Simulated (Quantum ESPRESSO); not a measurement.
# Band extrema and thermoelectric coefficients of PbSe, part 5 of 6

Wanted: the gap, valleys, effective masses and constant-relaxation-time transport of PbSe.

Quantum ESPRESSO 7.5; DFT PBEsol, scalar-relativistic, plane waves, GBRV ultrasoft pseudopotentials.

So far, gap on the ground-state mesh (eV): step 2 (a first look on a coarse mesh) 0.213; step 3 (relaxing the structure) 0.166. The relaxed cell has a = 6.097 Å (conventional setting).

## Step 7: Locating the extrema

An extremum need not lie on a mesh point. Small steps around each candidate give slope and curvature, and a Newton step moves towards the true extremum.

File bands.in:

```
&control
  verbosity = 'high'
   calculation = 'bands'
   prefix = 'x'
   outdir = './tmp'
   pseudo_dir = './pseudo'
/
&system
  nbnd = 18
   ibrav = 0
   nat = 2
   ntyp = 2
   ecutwfc = 40.0
   ecutrho = 240.0
   occupations = 'smearing'
   smearing = 'gaussian'
   degauss = 0.002
/
&electrons
  diago_full_acc = .true.
  diago_thr_init = 1.0d-9
   conv_thr = 1.0d-12
   mixing_beta = 0.7
   electron_maxstep = 100
/
ATOMIC_SPECIES
 Se     78.9710  Se.upf
 Pb    207.2000  Pb.upf
CELL_PARAMETERS angstrom
     0.000000000    3.048601231    3.048601231
     3.048601231    0.000000000    3.048601231
     3.048601231    3.048601231    0.000000000
ATOMIC_POSITIONS crystal
 Se     0.000000000   0.000000000   0.000000000
 Pb     0.500000000   0.500000000   0.500000000
K_POINTS crystal
 19
   0.000000000  0.166666667 -0.222222222 1
   0.000000000  0.190722928 -0.198165961 1
   0.024056261  0.166666667 -0.198165961 1
   0.024056261  0.190722928 -0.222222222 1
   0.017010345  0.183677012 -0.188201531 1
  -0.017010345  0.183677012 -0.222222222 1
   0.017010345  0.200687358 -0.205211877 1
  -0.017010345  0.166666667 -0.205211877 1
   0.034020691  0.183677012 -0.205211877 1
   0.000000000  0.149656321 -0.205211877 1
   0.000000000  0.142610405 -0.246278483 1
  -0.024056261  0.166666667 -0.246278483 1
  -0.024056261  0.142610405 -0.222222222 1
  -0.017010345  0.149656321 -0.256242913 1
   0.017010345  0.149656321 -0.222222222 1
  -0.017010345  0.132645976 -0.239232568 1
   0.017010345  0.166666667 -0.239232568 1
  -0.034020691  0.149656321 -0.239232568 1
   0.000000000  0.183677012 -0.239232568 1
```

Started as:

```console
> OMP_NUM_THREADS=1 mpirun -n 4 pw.x -nk 4 -in bands.in > bands.out
```

The log of the run:

```text
[banner, memory and clock lines left out]
Program PWSCF v.7.5

     Atomic positions and unit cell read from directory:
     ./tmp/x.save/

     Message from routine setup:
     using ibrav=0 with symmetry is DISCOURAGED, use correct ibrav instead

     G-vector sticks info

     bravais-lattice index     =            0
     lattice parameter (alat)  =       8.1473  a.u.
     unit-cell volume          =     382.4093 (a.u.)^3
     number of atoms/cell      =            2
     number of atomic types    =            2
     number of electrons       =        20.00
     number of Kohn-Sham states=           18
     kinetic-energy cutoff     =      40.0000  Ry
     charge density cutoff     =     240.0000  Ry
     Exchange-correlation= SLA  PW   PSX  PSC
                           (   1   4  10   8   0   0   0)

     celldm(1)=   8.147315  celldm(2)=   0.000000  celldm(3)=   0.000000
     celldm(4)=   0.000000  celldm(5)=   0.000000  celldm(6)=   0.000000

     crystal axes: (cart. coord. in units of alat)
               a(1) = (   0.000000   0.707107   0.707107 )
               a(2) = (   0.707107   0.000000   0.707107 )
               a(3) = (   0.707107   0.707107   0.000000 )

     reciprocal axes: (cart. coord. in units 2 pi/alat)
               b(1) = ( -0.707107  0.707107  0.707107 )
               b(2) = (  0.707107 -0.707107  0.707107 )
               b(3) = (  0.707107  0.707107 -0.707107 )

     PseudoPot. # 1 for Se read from file:
     ./pseudo/Se.upf
     Pseudo is Ultrasoft + core correction, Zval =  6.0
     Using radial grid of  877 points,  6 beta functions with:
                l(1) =   0
                l(2) =   0
                l(3) =   1
                l(4) =   1
                l(5) =   2
                l(6) =   2
     Q(r) pseudized with  8 coefficients,  rinner =    1.300   1.300   1.300
                                                       1.300   1.300

     PseudoPot. # 2 for Pb read from file:
     ./pseudo/Pb.upf
     Pseudo is Ultrasoft + core correction, Zval = 14.0
     Using radial grid of  899 points,  6 beta functions with:
                l(1) =   0
                l(2) =   0
                l(3) =   1
                l(4) =   1
                l(5) =   2
                l(6) =   2
     Q(r) pseudized with  6 coefficients,  rinner =    1.000   1.000   1.000
                                                       1.000   1.000

     atomic species   valence    mass     pseudopotential
     Se                6.00    78.97100     Se( 1.00)
     Pb               14.00   207.20000     Pb( 1.00)

     48 Sym. Ops., with inversion, found

   Cartesian axes

     site n.     atom                  positions (alat units)
         1        Se     tau(   1) = (   0.0000000   0.0000000   0.0000000  )
         2        Pb     tau(   2) = (   0.7071068   0.7071068   0.7071068  )

   Crystallographic axes

     site n.     atom                  positions (cryst. coord.)
         1        Se     tau(   1) = (  0.0000000  0.0000000  0.0000000  )
         2        Pb     tau(   2) = (  0.5000000  0.5000000  0.5000000  )

     number of k points=    19  Gaussian smearing, width (Ry)=  0.0020
                       cart. coord. in units 2pi/alat
        k(    1) = (  -0.0392837  -0.2749860   0.2749860), wk =   0.1052632
        k(    2) = (  -0.0052630  -0.2749860   0.2749860), wk =   0.1052632
        k(    3) = (  -0.0392837  -0.2409653   0.2749860), wk =   0.1052632
        k(    4) = (  -0.0392837  -0.2749860   0.3090067), wk =   0.1052632
        k(    5) = (  -0.0152274  -0.2509297   0.2749860), wk =   0.1052632
        k(    6) = (  -0.0152274  -0.2990422   0.2749860), wk =   0.1052632
        [...]

                       cryst. coord.
        k(    1) = (   0.0000000   0.1666667  -0.2222222), wk =   0.1052632
        k(    2) = (   0.0000000   0.1907229  -0.1981660), wk =   0.1052632
        k(    3) = (   0.0240563   0.1666667  -0.1981660), wk =   0.1052632
        k(    4) = (   0.0240563   0.1907229  -0.2222222), wk =   0.1052632
        k(    5) = (   0.0170103   0.1836770  -0.1882015), wk =   0.1052632
        k(    6) = (  -0.0170103   0.1836770  -0.2222222), wk =   0.1052632
        [...]

     Dense  grid:    23973 G-vectors     FFT dimensions: (  45,  45,  45)

     Smooth grid:    13107 G-vectors     FFT dimensions: (  36,  36,  36)

     Dynamical RAM for                 wfc:       0.45 MB

     Dynamical RAM for     wfc (w. buffer):       0.45 MB

     Dynamical RAM for           str. fact:       0.73 MB

     Dynamical RAM for           local pot:       0.00 MB

     Dynamical RAM for          nlocal pot:       0.90 MB

     Dynamical RAM for                qrad:       2.49 MB

     Dynamical RAM for          rho,v,vnew:       3.18 MB

     Dynamical RAM for           G-vectors:       1.47 MB

     Dynamical RAM for          h,s,v(r/c):       0.06 MB

     Dynamical RAM for          <psi|beta>:       0.01 MB

     Dynamical RAM for                 psi:       0.90 MB

     Dynamical RAM for                hpsi:       0.90 MB

     Dynamical RAM for                spsi:       0.90 MB

     Dynamical RAM for      wfcinit/wfcrot:       0.91 MB

     Dynamical RAM for           addusdens:      17.37 MB

     Check: negative core charge=   -0.000003

     The potential is recalculated from file :
     ./tmp/x.save/charge-density

     negative rho (up, down):  1.489E-02 0.000E+00
     Starting wfcs are   13 randomized atomic wfcs +    5 random wfcs

     Band Structure Calculation
     Davidson diagonalization with overlap

     Computing kpt #:     1  of     5 on this pool

     Computing kpt #:     2  of     5 on this pool

     Computing kpt #:     3  of     5 on this pool

     Computing kpt #:     4  of     5 on this pool

     Computing kpt #:     5  of     5 on this pool

     ethr =  1.00E-09,  avg # of iterations = 62.1

     End of band structure calculation

          k =-0.0393-0.2750 0.2750 (  1628 PWs)   bands (ev):

    -8.5884  -8.5818  -8.5630  -8.5503  -8.5429  -4.7765   0.2659   5.2238
     6.8065   7.8078   9.3018  10.2747  12.3186  15.2888  15.6465  16.2799
    17.7355  18.3101

          k =-0.0053-0.2750 0.2750 (  1629 PWs)   bands (ev):

    -8.5885  -8.5814  -8.5628  -8.5508  -8.5432  -4.7811   0.2888   5.1753
     6.8088   7.8097   9.3151  10.2848  12.3731  15.3807  15.6043  16.2776
    17.6284  18.2542

          k =-0.0393-0.2410 0.2750 (  1628 PWs)   bands (ev):

    -8.5873  -8.5795  -8.5643  -8.5516  -8.5435  -4.8476   0.3783   5.3425
     6.7726   7.7200   9.4475  10.4156  12.2974  14.9971  15.6869  16.2790
    17.4816  18.1308

          k =-0.0393-0.2750 0.3090 (  1631 PWs)   bands (ev):

    -8.5933  -8.5812  -8.5622  -8.5482  -8.5422  -4.6988   0.1662   5.1026
     6.7538   7.7679   9.2791  10.2738  12.3539  15.2829  15.9419  16.2810
    17.9607  18.5435

     [... levels at further points cut ...]
          k =-0.0393-0.2990 0.2990 (  1635 PWs)   bands (ev):

    -8.5934  -8.5823  -8.5614  -8.5478  -8.5424  -4.6704   0.1240   5.0513
     6.7763   7.7990   9.2302  10.2136  12.3709  15.5124  15.8227  16.2808
    18.0278  18.6380

     XML data file, pseudopotentials, collected wavefunctions
```

The job ended after 5.3 s (4 MPI ranks of Arm Neoverse V1, shared host; peak memory 0.08 GiB; 21 s of CPU time).

## Step 8: Search between mesh points

File bands.in:

```
&control
  verbosity = 'high'
   calculation = 'bands'
   prefix = 'x'
   outdir = './tmp'
   pseudo_dir = './pseudo'
/
&system
  nbnd = 18
   ibrav = 0
   nat = 2
   ntyp = 2
   ecutwfc = 40.0
   ecutrho = 240.0
   occupations = 'smearing'
   smearing = 'gaussian'
   degauss = 0.002
/
&electrons
  diago_full_acc = .true.
  diago_thr_init = 1.0d-9
   conv_thr = 1.0d-12
   mixing_beta = 0.7
   electron_maxstep = 100
/
ATOMIC_SPECIES
 Se     78.9710  Se.upf
 Pb    207.2000  Pb.upf
CELL_PARAMETERS angstrom
     0.000000000    3.048601231    3.048601231
     3.048601231    0.000000000    3.048601231
     3.048601231    3.048601231    0.000000000
ATOMIC_POSITIONS crystal
 Se     0.000000000   0.000000000   0.000000000
 Pb     0.500000000   0.500000000   0.500000000
K_POINTS crystal
 19
   0.000000000  0.171100721 -0.231811021 1
   0.000000000  0.179119474 -0.223792267 1
   0.008018754  0.171100721 -0.223792267 1
   0.008018754  0.179119474 -0.231811021 1
   0.005670115  0.176770836 -0.220470791 1
  -0.005670115  0.176770836 -0.231811021 1
   0.005670115  0.182440951 -0.226140906 1
  -0.005670115  0.171100721 -0.226140906 1
   0.011340230  0.176770836 -0.226140906 1
   0.000000000  0.165430606 -0.226140906 1
   0.000000000  0.163081967 -0.239829775 1
  -0.008018754  0.171100721 -0.239829775 1
  -0.008018754  0.163081967 -0.231811021 1
  -0.005670115  0.165430606 -0.243151251 1
   0.005670115  0.165430606 -0.231811021 1
  -0.005670115  0.159760490 -0.237481136 1
   0.005670115  0.171100721 -0.237481136 1
  -0.011340230  0.165430606 -0.237481136 1
   0.000000000  0.176770836 -0.237481136 1
```

The log of the run:

```text
[banner, memory and clock lines left out]
Program PWSCF v.7.5

     Atomic positions and unit cell read from directory:
     ./tmp/x.save/

     Message from routine setup:
     using ibrav=0 with symmetry is DISCOURAGED, use correct ibrav instead

     G-vector sticks info

     bravais-lattice index     =            0
     lattice parameter (alat)  =       8.1473  a.u.
     unit-cell volume          =     382.4093 (a.u.)^3
     number of atoms/cell      =            2
     number of atomic types    =            2
     number of electrons       =        20.00
[...]
-8.5904  -8.5820  -8.5623  -8.5494  -8.5427  -4.7344   0.2132   5.1357
[...]
17.8280  18.4249

          k =-0.0429-0.2736 0.2849 (  1629 PWs)   bands (ev):

[...]
17.8127  18.3762

          k =-0.0429-0.2849 0.2962 (  1634 PWs)   bands (ev):

[...]
17.9609  18.5244

     [... levels at further points cut ...]
          k =-0.0429-0.2929 0.2929 (  1636 PWs)   bands (ev):

    -8.5920  -8.5823  -8.5618  -8.5483  -8.5424  -4.6967   0.1539   5.1051
     6.7876   7.8129   9.2314  10.2203  12.3449  15.4380  15.7846  16.2807
    17.9876  18.5560

     XML data file, pseudopotentials, collected wavefunctions
```

Wall time 5 s (4 MPI ranks); peak memory 0.08 GiB; 20 s of CPU time.

(Part 5 of 6 ends here.)

[Launcher and loader lines and one remark on files are left out of these logs.]

[Logs are printed without paths, hosts, clocks, repeated set-up lines and the standing remarks that a program may print on its own settings, such as how far it seeks lower states.]

[Hosts, paths, dates, database ids (printed as entryN), source tags and the programs' standing remarks are cut or masked in the printed files.]
